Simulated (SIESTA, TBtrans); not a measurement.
# 13 atomic layers of AlP(001), P-terminated, between Fe(100) leads (partly relaxed at zero bias, lead layers held): electron transport, part 4 of 4

Aim: how much does the transmission of 13 atomic layers of AlP(001), P-terminated, between Fe(100) leads (partly relaxed at zero bias, lead layers held) hang on the level of theory, and what does each level cost? The current runs along the third cell vector; the first and last atoms are layers of the leads.

SIESTA 5.4.2 and TBtrans 5.4.2; PBE, numerical atomic orbitals (DZP), PseudoDojo norm-conserving files converted to PSML; other levels are named step by step (the session's first sound run).

So far, conductance (G₀): step 5 (T(E) at 0 V, case PBE, DZP, periodic) 9.3e-4.

### Step 7. Transmission at zero bias, case basis SZP

This step: PBE, numerical atomic orbitals (SZP), PseudoDojo norm-conserving files converted to PSML; Hamiltonian of the periodic cell between leads' self-energies (TBtrans 5.4.2).

TBT.fdf

```
TS.Voltage 0 eV
TBT.HS DEV.TSHS
%block TBT.k
  8 0 0 0.0
  0 8 0 0.0
  0 0 1 0.0
%endblock TBT.k
%block TBT.Contour.line
  from -1.02 eV to 1.02 eV
  delta 0.04 eV
  method mid-rule
%endblock TBT.Contour.line
TBT.T.Bulk true
TBT.DOS.Gf true
TBT.T.Eig 3
TBT.Elecs.Eta 0.0001 eV
%include DEV.fdf
```

Launch:

```
$ OMP_NUM_THREADS=1 mpirun -n 4 tbtrans TBT.fdf > szp.tbt0.out
```

Output:

```text
[set-up: chosen lines alone; mixer, timer, moment and ruler lines and repeats of a warning are left out throughout]
                           *  WELCOME TO TBtrans  *
reinit: Reading from file TBT.fdf
reinit: System Label: DEV
tbt: Number of transport k-points = 34
tbt: Electronic temperature (reference)             =  300.0000 K
tbt: No applied bias
tbt:           >> Electrodes <<
tbt: >> Left
tbt:   Chemical shift                               =    0.000000 eV
tbt:   Electronic temperature                       =  300.000000 K
[...]
Right principal cell is perfect!
Region (23): [A]-device
  [ 13 -- 35 ]
  [ 1 -- 12 ]
  [ 13 -- 18 ]
  [ 36 -- 47 ]
  [ 28 -- 35 ]
Region (4): [TRI] device region
tbt: [memory] sum of electrode and sparse: 14.575 MB
tbt: Estimated file size of DEV.TBT_UP.nc: 3.745 MB
[...]
Currents (ensure entire Fermi function window):
Left -> Right, V [V] / I [A]:  0.00000     V /  0.00000     A
Left -> Right, V [V] / P [W]:  0.00000     V /  0.00000     W
[...]
tbt: Estimated file size of DEV.TBT_DN.nc: 3.745 MB
[...]
Currents (ensure entire Fermi function window):
Left -> Right, V [V] / I [A]:  0.00000     V /  0.00000     A
Left -> Right, V [V] / P [W]:  0.00000     V /  0.00000     W
```

Wall time 4.6 min (4 MPI ranks of Arm Neoverse V2, shared host); peak memory 0.28 GiB.

Numbers from this step:

```yaml
transmission_of_spin_up: 5.86e-4
transmission_of_spin_down: 0.002752
open_channels_spin_up: 4.306
open_channels_spin_down: 1.467
conductance: 0.001453 G₀
conductance_per_area: 7.03e11 S/m²
```

Each spin. Table of transmission by energy, zero at the Fermi level:

| energy (eV) | up | down |
| --- | --- | --- |
| -1.000 | 0.00135 | 0.00121 |
| -0.960 | 0.00109 | 6.7e-4 |
| -0.880 | 0.00286 | 5.2e-4 |
| -0.840 | 0.00376 | 5.3e-4 |
| -0.800 | 0.00252 | 4.4e-4 |
| -0.720 | 0.00106 | 5.0e-4 |
| -0.680 | 8.4e-4 | 5.1e-4 |
| -0.640 | 6.8e-4 | 5.8e-4 |
| -0.560 | 6.2e-4 | 5.7e-4 |
| -0.520 | 4.9e-4 | 6.0e-4 |
| -0.440 | 4.5e-4 | 4.7e-4 |
| -0.400 | 4.5e-4 | 3.6e-4 |
| -0.360 | 4.5e-4 | 2.4e-4 |
| -0.280 | 4.6e-4 | 3.3e-4 |
| -0.240 | 5.0e-4 | 0.00291 |
| -0.200 | 7.1e-4 | 0.00409 |
| -0.120 | 7.3e-4 | 2.0e-4 |
| -0.080 | 0.00167 | 1.3e-4 |
| -0.040 | 6.1e-4 | 2.5e-4 |
| 0.000 | 5.9e-4 | 0.00275 |
| 0.040 | 6.2e-4 | 0.00295 |
| 0.080 | 7.1e-4 | 0.00949 |
| 0.120 | 0.00115 | 2.4e-4 |
| 0.200 | 5.9e-4 | 1.1e-4 |
| 0.240 | 5.3e-4 | 1.6e-4 |
| 0.280 | 5.3e-4 | 3.3e-4 |
| 0.360 | 6.6e-4 | 7.1e-4 |
| 0.400 | 7.9e-4 | 5.7e-4 |
| 0.440 | 0.00101 | 8.9e-4 |
| 0.520 | 0.00289 | 0.0104 |
| 0.560 | 0.0102 | 0.00623 |
| 0.640 | 0.00279 | 0.00465 |
| 0.680 | 0.00198 | 0.00653 |
| 0.720 | 0.00218 | 0.00832 |
| 0.800 | 0.00655 | 0.0206 |
| 0.840 | 0.0307 | 0.0293 |
| 0.880 | 0.0394 | 0.0375 |
| 0.960 | 0.0272 | 0.0733 |
| 1.000 | 0.0275 | 0.0278 |

The conductance is 0.00145 G0, 1.6 times that of the case PBE, DZP, periodic. That is a thermal mean; T at the Fermi level itself gives 0.00167 G0, and T(E) is not smooth near it. A single transverse k-point gives 78 % of T at the Fermi level, so the value hangs on the mesh. Per area that is a resistance of 1.42 Ω µm².

### Step 8. Levels compared

This step: transmission of one junction over levels of basis, functional and code, with cost (SIESTA post-processed).

The levels are set side by side. They share one geometry, unless a row names other leads, so they differ by the settings that each row names.

Times from shared hosts. Ladder, by row:

| level | program | T at E_F, sum over listed spins | conductance (G0) | r.m.s. of T(E) from the first row | core-minutes, all zero-bias steps |
| --- | --- | --- | --- | --- | --- |
| PBE, DZP, periodic | TBtrans | 0.001014 | 9.32e-4 | 0 | 321 |
| basis SZP | TBtrans | 0.003338 | 0.001453 | 0.005592 | 146.5 |

1e-10 stands for smaller values and for energies where a level's lead has no channel. Transmission against energy, zero at the Fermi level:

| energy (eV) | PBE, DZP, periodic | basis SZP |
| --- | --- | --- |
| -1.000 | 0.00393 | 0.00256 |
| -0.960 | 0.00553 | 0.00176 |
| -0.880 | 0.00390 | 0.00338 |
| -0.840 | 0.00282 | 0.00428 |
| -0.800 | 0.00225 | 0.00295 |
| -0.720 | 0.00178 | 0.00156 |
| -0.680 | 0.00170 | 0.00135 |
| -0.640 | 0.00155 | 0.00126 |
| -0.560 | 0.00183 | 0.00118 |
| -0.520 | 0.00129 | 0.00109 |
| -0.440 | 0.00117 | 9.2e-4 |
| -0.400 | 0.00110 | 8.2e-4 |
| -0.360 | 0.00106 | 6.9e-4 |
| -0.280 | 0.00133 | 7.9e-4 |
| -0.240 | 0.00216 | 0.00341 |
| -0.200 | 0.00692 | 0.00480 |
| -0.120 | 0.00529 | 9.3e-4 |
| -0.080 | 0.00314 | 0.00180 |
| -0.040 | 0.00187 | 8.6e-4 |
| 0.000 | 0.00101 | 0.00334 |
| 0.040 | 0.00110 | 0.00357 |
| 0.080 | 0.00357 | 0.0102 |
| 0.120 | 0.0225 | 0.00139 |
| 0.200 | 0.00155 | 7.0e-4 |
| 0.240 | 7.6e-4 | 6.9e-4 |
| 0.280 | 7.5e-4 | 8.5e-4 |
| 0.360 | 0.00233 | 0.00136 |
| 0.400 | 0.00179 | 0.00136 |
| 0.440 | 0.00195 | 0.00190 |
| 0.520 | 0.0212 | 0.0133 |
| 0.560 | 0.0206 | 0.0164 |
| 0.640 | 0.00675 | 0.00744 |
| 0.680 | 0.00758 | 0.00851 |
| 0.720 | 0.00743 | 0.0105 |
| 0.800 | 0.0293 | 0.0271 |
| 0.840 | 0.0715 | 0.0600 |
| 0.880 | 0.0866 | 0.0769 |
| 0.960 | 0.104 | 0.100 |
| 1.000 | 0.0777 | 0.0553 |

### Step 9. Results

```
conductance, PBE, DZP, periodic                                                      : 9.3e-4 G₀
conductance, basis SZP                                                               : 0.00145 G₀
largest force component left on a free atom in the relaxation shown, at its settings : 0.108 eV/Å
```

In words: The conductance is 9.3e-4 G0 by PBE, DZP, periodic and spans 9.3e-4 (PBE, DZP, periodic) to 0.00145 G0 (basis SZP) over the 2 levels of the ladder counted here; side tests aren't counted. So the choice matters moderately. In the case PBE, DZP, periodic the junction passes 0.031 % of what the lead's channels allow, which is tunnelling. A band edge or a sharp feature lies within a few thermal energies of the Fermi level, so the conductance differs from T(E_F), and it and the thermopower move with small shifts of the levels. Its spin polarisation (up − down)/(up + down) at the Fermi level is 26 %, and it runs from -59 to 50 % within 0.08 eV. Among rungs that give a conductance the cost spans 147 to 321 core-minutes on shared hosts, where costs within about 30 % count as alike and the number of cycles enters too; no other level comes within 10 % of the conductance by PBE, DZP, periodic. The relaxation did not reach its force limit, so the geometry of all these runs is only partly relaxed. In the case basis SZP T(E), summed over spins, doesn't run one way near the Fermi level; it lies from 8.6e-4 to 0.010 within 0.08 eV. The transverse mesh and the energy step were not refined, so the conductance is not shown to be converged. The join to the bulk electrodes is poor in 1 of the transmission runs shown, as the density of states beside them shows, so differences of a few per cent between cases aren't significant. The barrier is strained to the lead's lattice, with one termination and registry; semilocal functionals give it too small a gap. Of the session's 8 records, 1 is not shown: repeated electrode runs and relaxations, cycles of the same form as earlier ones, some side tests of settings, or summaries that rest on unsound runs.

[Logs are printed without paths, hosts, clocks, repeated set-up lines and the standing remarks that a program may print on its own settings, such as how far it seeks lower states.]

[Hosts, paths, dates, database ids (printed as entryN), source tags and the programs' standing remarks are cut or masked in the printed files.]

[The hand estimate by Mott's formula is printed only where it lies within 25 % of the full integral.]
